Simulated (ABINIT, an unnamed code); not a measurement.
# GaI3 (Pm-3m): zone-centre phonons, part 3 of 4

Wanted: the vibrations of GaI3 (Pm-3m) at Γ, by two programs.

ABINIT 10.8.3; DFT LDA, scalar-relativistic, plane waves, HGH norm-conserving pseudopotentials.

So far. Step 4 (Linear response at Γ): The acoustic modes at Γ come out as far as 1.6 cm⁻¹ from zero, where they should vanish, a small numerical error. The lowest optical mode is imaginary, 72i cm⁻¹, an instability at this level and on this k mesh. The relaxed cell has a = 5.513 Å (conventional setting).

The structure was built from a prototype and need not be the compound's stable phase.

### Step 5. Zone-centre analysis

anaddb reads the merged derivatives and imposes the acoustic sum rule.

The input, anaddb.abi:

```
ddb_filepath "gamma_DDB"
output_file "anaddb.abo"
outdata_prefix "anaddb"
asr 1
chneut 1
enunit 2
eivec 1
nph1l 1
qph1l 0.0 0.0 0.0 1.0
```

The input, mrgddb.in:

```
gamma_DDB
merged
2
dfpt_gammao_DDB
gso_DDB
```

Run with:

```
mrgddb < mrgddb.in > mrgddb.log
OMP_NUM_THREADS=1 anaddb anaddb.abi > anaddb.log
```

anaddb.abo, the main output file:

```text
-outvars_anaddb: echo values of input variables ----------------------

 Miscellaneous information :
      enunit         2
       eivec         1
         asr         1
 First list of wavevector (reduced coord.) :
       nph1l         1
       qph1l
                     0.00000000E+00  0.00000000E+00  0.00000000E+00    1.000E+00

================================================================================

 read the DDB information and perform some checks

  ==== Info on the Cryst% object ====
 Real(R)+Recip(G) space primitive vectors, cartesian coordinates (Bohr,Bohr^-1):
 R(1)= 10.4177985  0.0000000  0.0000000  G(1)=  0.0959896  0.0000000  0.0000000
 R(2)=  0.0000000 10.4177985  0.0000000  G(2)=  0.0000000  0.0959896  0.0000000
 R(3)=  0.0000000  0.0000000 10.4177985  G(3)=  0.0000000  0.0000000  0.0959896
 Unit cell volume ucvol=  1.1306492E+03 bohr^3
 Angles (23,13,12)=  9.00000000E+01  9.00000000E+01  9.00000000E+01 degrees
 Time-reversal symmetry is present
 Reduced atomic positions [iatom, xred, symbol]:
    1)    0.0000000  0.0000000  0.0000000  Ga
    2)    0.5000000  0.0000000  0.0000000   I
    3)    0.0000000  0.5000000  0.0000000   I
    4)    0.0000000  0.0000000  0.5000000   I

 DDB file with 3 blocks has been read.

================================================================================

 Treat the first list of vectors

  Phonon wavevector (reduced coordinates) :  0.00000  0.00000  0.00000
 Phonon energies in Hartree :
  -3.261640E-04 -3.261640E-04 -3.261640E-04 -8.031200E-05 -8.031200E-05
  -8.031200E-05  0.000000E+00  0.000000E+00  0.000000E+00  4.291982E-04
   4.291982E-04  4.291982E-04
 Phonon energies in meV     :
- -8.875374E+00 -8.875374E+00 -8.875374E+00 -2.185401E+00 -2.185401E+00
- -2.185401E+00  0.000000E+00  0.000000E+00  0.000000E+00  1.167908E+01
-  1.167908E+01  1.167908E+01
 Phonon frequencies in cm-1    :
- -7.158472E+01 -7.158472E+01 -7.158472E+01 -1.762645E+01 -1.762645E+01
- -1.762645E+01  0.000000E+00  0.000000E+00  0.000000E+00  9.419811E+01
-  9.419811E+01  9.419811E+01
 Phonon frequencies in Thz     :
- -2.146056E+00 -2.146056E+00 -2.146056E+00 -5.284276E-01 -5.284276E-01
- -5.284276E-01  0.000000E+00  0.000000E+00  0.000000E+00  2.823988E+00
-  2.823988E+00  2.823988E+00
 Phonon energies in Kelvin  :
- -1.029944E+02 -1.029944E+02 -1.029944E+02 -2.536052E+01 -2.536052E+01
- -2.536052E+01  0.000000E+00  0.000000E+00  0.000000E+00  1.355301E+02
-  1.355301E+02  1.355301E+02

 Eigendisplacements
 (will be given, for each mode : in cartesian coordinates
   for each atom the real part of the displacement vector,
   then the imaginary part of the displacement vector - absolute values smaller than 1.0d-7 are set to zero)
  Mode number    1   Energy   -3.261640E-04
 Attention : low frequency mode.
   (Could be unstable or acoustic mode)
-  1  0.00000000E+00  0.00000000E+00  2.35369929E-03
-     0.00000000E+00  0.00000000E+00  0.00000000E+00
-  2  0.00000000E+00  0.00000000E+00 -7.77862431E-04
-     0.00000000E+00  0.00000000E+00  0.00000000E+00
-  3  0.00000000E+00  0.00000000E+00 -7.77862431E-04
-     0.00000000E+00  0.00000000E+00  0.00000000E+00
-  4  0.00000000E+00  0.00000000E+00  2.62571423E-04
-     0.00000000E+00  0.00000000E+00  0.00000000E+00
  Mode number    2   Energy   -3.261640E-04
 Attention : low frequency mode.
   (Could be unstable or acoustic mode)
-  1  0.00000000E+00 -2.35369929E-03  0.00000000E+00
-     0.00000000E+00  0.00000000E+00  0.00000000E+00
-  2  0.00000000E+00  7.77862431E-04  0.00000000E+00
-     0.00000000E+00  0.00000000E+00  0.00000000E+00
-  3  0.00000000E+00 -2.62571423E-04  0.00000000E+00
-     0.00000000E+00  0.00000000E+00  0.00000000E+00
-  4  0.00000000E+00  7.77862431E-04  0.00000000E+00
-     0.00000000E+00  0.00000000E+00  0.00000000E+00
  Mode number    3   Energy   -3.261640E-04
 Attention : low frequency mode.
   (Could be unstable or acoustic mode)
-  1  2.35369929E-03  0.00000000E+00  0.00000000E+00
-     0.00000000E+00  0.00000000E+00  0.00000000E+00
-  2  2.62571423E-04  0.00000000E+00  0.00000000E+00
-     0.00000000E+00  0.00000000E+00  0.00000000E+00
-  3 -7.77862431E-04  0.00000000E+00  0.00000000E+00
-     0.00000000E+00  0.00000000E+00  0.00000000E+00
-  4 -7.77862431E-04  0.00000000E+00  0.00000000E+00
-     0.00000000E+00  0.00000000E+00  0.00000000E+00
  Mode number    4   Energy   -8.031200E-05
 Attention : low frequency mode.
   (Could be unstable or acoustic mode)
-  1  0.00000000E+00  0.00000000E+00  0.00000000E+00
-     0.00000000E+00  0.00000000E+00  0.00000000E+00
-  2  0.00000000E+00  0.00000000E+00  1.47016639E-03
-     0.00000000E+00  0.00000000E+00  0.00000000E+00
-  3  0.00000000E+00  0.00000000E+00 -1.47016639E-03
-     0.00000000E+00  0.00000000E+00  0.00000000E+00
-  4  0.00000000E+00  0.00000000E+00  0.00000000E+00
-     0.00000000E+00  0.00000000E+00  0.00000000E+00
  Mode number    5   Energy   -8.031200E-05
 Attention : low frequency mode.
   (Could be unstable or acoustic mode)
-  1  0.00000000E+00  0.00000000E+00  0.00000000E+00
-     0.00000000E+00  0.00000000E+00  0.00000000E+00
-  2  0.00000000E+00  1.47016639E-03  0.00000000E+00
-     0.00000000E+00  0.00000000E+00  0.00000000E+00
-  3  0.00000000E+00  0.00000000E+00  0.00000000E+00
-     0.00000000E+00  0.00000000E+00  0.00000000E+00
-  4  0.00000000E+00 -1.47016639E-03  0.00000000E+00
-     0.00000000E+00  0.00000000E+00  0.00000000E+00
  Mode number    6   Energy   -8.031200E-05
 Attention : low frequency mode.
   (Could be unstable or acoustic mode)
-  1  0.00000000E+00  0.00000000E+00  0.00000000E+00
-     0.00000000E+00  0.00000000E+00  0.00000000E+00
-  2  0.00000000E+00  0.00000000E+00  0.00000000E+00
-     0.00000000E+00  0.00000000E+00  0.00000000E+00
-  3 -1.47016639E-03  0.00000000E+00  0.00000000E+00
-     0.00000000E+00  0.00000000E+00  0.00000000E+00
-  4  1.47016639E-03  0.00000000E+00  0.00000000E+00
-     0.00000000E+00  0.00000000E+00  0.00000000E+00
  Mode number    7   Energy    0.000000E+00
 Attention : low frequency mode.
   (Could be unstable or acoustic mode)
-  1  0.00000000E+00  0.00000000E+00  1.10357836E-03
-     0.00000000E+00  0.00000000E+00  0.00000000E+00
-  2  0.00000000E+00  0.00000000E+00  1.10357849E-03
-     0.00000000E+00  0.00000000E+00  0.00000000E+00
-  3  0.00000000E+00  0.00000000E+00  1.10357849E-03
-     0.00000000E+00  0.00000000E+00  0.00000000E+00
-  4  0.00000000E+00  0.00000000E+00  1.10357836E-03
-     0.00000000E+00  0.00000000E+00  0.00000000E+00
  Mode number    8   Energy    0.000000E+00
 Attention : low frequency mode.
   (Could be unstable or acoustic mode)
-  1  0.00000000E+00  1.10357836E-03  0.00000000E+00
-     0.00000000E+00  0.00000000E+00  0.00000000E+00
-  2  0.00000000E+00  1.10357849E-03  0.00000000E+00
-     0.00000000E+00  0.00000000E+00  0.00000000E+00
-  3  0.00000000E+00  1.10357836E-03  0.00000000E+00
-     0.00000000E+00  0.00000000E+00  0.00000000E+00
-  4  0.00000000E+00  1.10357849E-03  0.00000000E+00
-     0.00000000E+00  0.00000000E+00  0.00000000E+00
  Mode number    9   Energy    0.000000E+00
 Attention : low frequency mode.
   (Could be unstable or acoustic mode)
-  1  1.10357836E-03  0.00000000E+00  0.00000000E+00
-     0.00000000E+00  0.00000000E+00  0.00000000E+00
-  2  1.10357836E-03  0.00000000E+00  0.00000000E+00
-     0.00000000E+00  0.00000000E+00  0.00000000E+00
-  3  1.10357849E-03  0.00000000E+00  0.00000000E+00
-     0.00000000E+00  0.00000000E+00  0.00000000E+00
-  4  1.10357849E-03  0.00000000E+00  0.00000000E+00
-     0.00000000E+00  0.00000000E+00  0.00000000E+00
  Mode number   10   Energy    4.291982E-04
-  1  0.00000000E+00  0.00000000E+00  1.05366268E-03
-     0.00000000E+00  0.00000000E+00  0.00000000E+00
-  2  0.00000000E+00  0.00000000E+00  5.81750614E-04
-     0.00000000E+00  0.00000000E+00  0.00000000E+00
-  3  0.00000000E+00  0.00000000E+00  5.81750614E-04
-     0.00000000E+00  0.00000000E+00  0.00000000E+00
-  4  0.00000000E+00  0.00000000E+00 -1.74239763E-03
-     0.00000000E+00  0.00000000E+00  0.00000000E+00
  Mode number   11   Energy    4.291982E-04
-  1  0.00000000E+00  1.05366268E-03  0.00000000E+00
-     0.00000000E+00  0.00000000E+00  0.00000000E+00
-  2  0.00000000E+00  5.81750614E-04  0.00000000E+00
-     0.00000000E+00  0.00000000E+00  0.00000000E+00
-  3  0.00000000E+00 -1.74239763E-03  0.00000000E+00
-     0.00000000E+00  0.00000000E+00  0.00000000E+00
-  4  0.00000000E+00  5.81750614E-04  0.00000000E+00
-     0.00000000E+00  0.00000000E+00  0.00000000E+00
  Mode number   12   Energy    4.291982E-04
-  1  1.05366268E-03  0.00000000E+00  0.00000000E+00
-     0.00000000E+00  0.00000000E+00  0.00000000E+00
-  2 -1.74239763E-03  0.00000000E+00  0.00000000E+00
-     0.00000000E+00  0.00000000E+00  0.00000000E+00
-  3  5.81750614E-04  0.00000000E+00  0.00000000E+00
-     0.00000000E+00  0.00000000E+00  0.00000000E+00
-  4  5.81750614E-04  0.00000000E+00  0.00000000E+00
-     0.00000000E+00  0.00000000E+00  0.00000000E+00

 Analysis of degeneracies and characters (maximum tolerance=1.00E-06 a.u.)
 For each vibration mode, or group of modes if degenerate,
 the characters are given for each symmetry operation (see the list in the log file).
 Symmetry characters of vibration mode #   1
       degenerate with vibration modes #   2 to    3
  3.0 -3.0 -1.0  1.0 -1.0  1.0 -1.0  1.0  1.0 -1.0 -1.0  1.0  1.0 -1.0 -1.0  1.0
  0.0 -0.0  0.0 -0.0 -0.0  0.0 -0.0  0.0  1.0 -1.0 -1.0  1.0 -1.0  1.0  1.0 -1.0
  0.0 -0.0 -0.0  0.0 -0.0  0.0  0.0 -0.0  1.0 -1.0  1.0 -1.0 -1.0  1.0 -1.0  1.0
 Symmetry characters of vibration mode #   4
       degenerate with vibration modes #   5 to    6
  3.0 -3.0 -1.0  1.0 -1.0  1.0 -1.0  1.0 -1.0  1.0  1.0 -1.0 -1.0  1.0  1.0 -1.0
  0.0 -0.0 -0.0  0.0 -0.0  0.0  0.0 -0.0 -1.0  1.0  1.0 -1.0  1.0 -1.0 -1.0  1.0
  0.0 -0.0 -0.0  0.0  0.0 -0.0 -0.0  0.0 -1.0  1.0 -1.0  1.0  1.0 -1.0  1.0 -1.0
 Symmetry characters of vibration mode #   7
       degenerate with vibration modes #   8 to    9
  3.0 -3.0 -1.0  1.0 -1.0  1.0 -1.0  1.0  1.0 -1.0 -1.0  1.0  1.0 -1.0 -1.0  1.0
 -0.0  0.0  0.0 -0.0 -0.0  0.0  0.0 -0.0  1.0 -1.0 -1.0  1.0 -1.0  1.0  1.0 -1.0
 -0.0  0.0 -0.0  0.0  0.0 -0.0  0.0 -0.0  1.0 -1.0  1.0 -1.0 -1.0  1.0 -1.0  1.0
 Symmetry characters of vibration mode #  10
       degenerate with vibration modes #  11 to   12
  3.0 -3.0 -1.0  1.0 -1.0  1.0 -1.0  1.0  1.0 -1.0 -1.0  1.0  1.0 -1.0 -1.0  1.0
 -0.0  0.0 -0.0  0.0  0.0 -0.0  0.0 -0.0  1.0 -1.0 -1.0  1.0 -1.0  1.0  1.0 -1.0
 -0.0  0.0  0.0 -0.0  0.0 -0.0 -0.0  0.0  1.0 -1.0  1.0 -1.0 -1.0  1.0 -1.0  1.0
-
```

This step gave:

```
highest optical zone-centre mode (no LO-TO term) : 94.2 cm⁻¹
lowest optical zone-centre mode                  : -71.58 cm⁻¹
```

No LO-TO term; unit eigenvectors of the mass-weighted matrix, from anaddb's displacements. Modes at Γ, with each element's share of the kinetic energy (negative means imaginary):

```csv
mode,frequency (cm⁻¹),symmetry,Ga %,I %
1,-71.6,T1u,70,30
2,-71.6,T1u,70,30
3,-71.6,T1u,70,30
4,-17.6,T2u,0,100
5,-17.6,T2u,0,100
6,-17.6,T2u,0,100
7,0.0,acoustic,15,85
8,0.0,acoustic,15,85
9,0.0,acoustic,15,85
10,94.2,T1u,14,86
11,94.2,T1u,14,86
12,94.2,T1u,14,86
```

Displacements in mode 1 (-71.6 cm⁻¹), the largest set to 1:
```
Ga1  0.00  0.00  1.00
I2   0.00  0.00 -0.33
I3   0.00  0.00 -0.33
I4   0.00  0.00  0.11
```

Displacements in mode 4 (-17.6 cm⁻¹), the largest set to 1:
```
Ga1  0.00  0.00  0.00
I2   0.00  0.00  1.00
I3   0.00  0.00 -1.00
I4   0.00  0.00  0.00
```

The rule moves no optical mode by more than 0.2 cm⁻¹.

(Part 3 of 4 ends here.)

[Host names and launcher messages were left out of these logs when they were recorded.]

[Logs are printed without paths, hosts, clocks, repeated set-up lines and the standing remarks that a program may print on its own settings, such as how far it seeks lower states.]

[Hosts, paths, dates, database ids (printed as entryN), source tags and the programs' standing remarks are cut or masked in the printed files.]
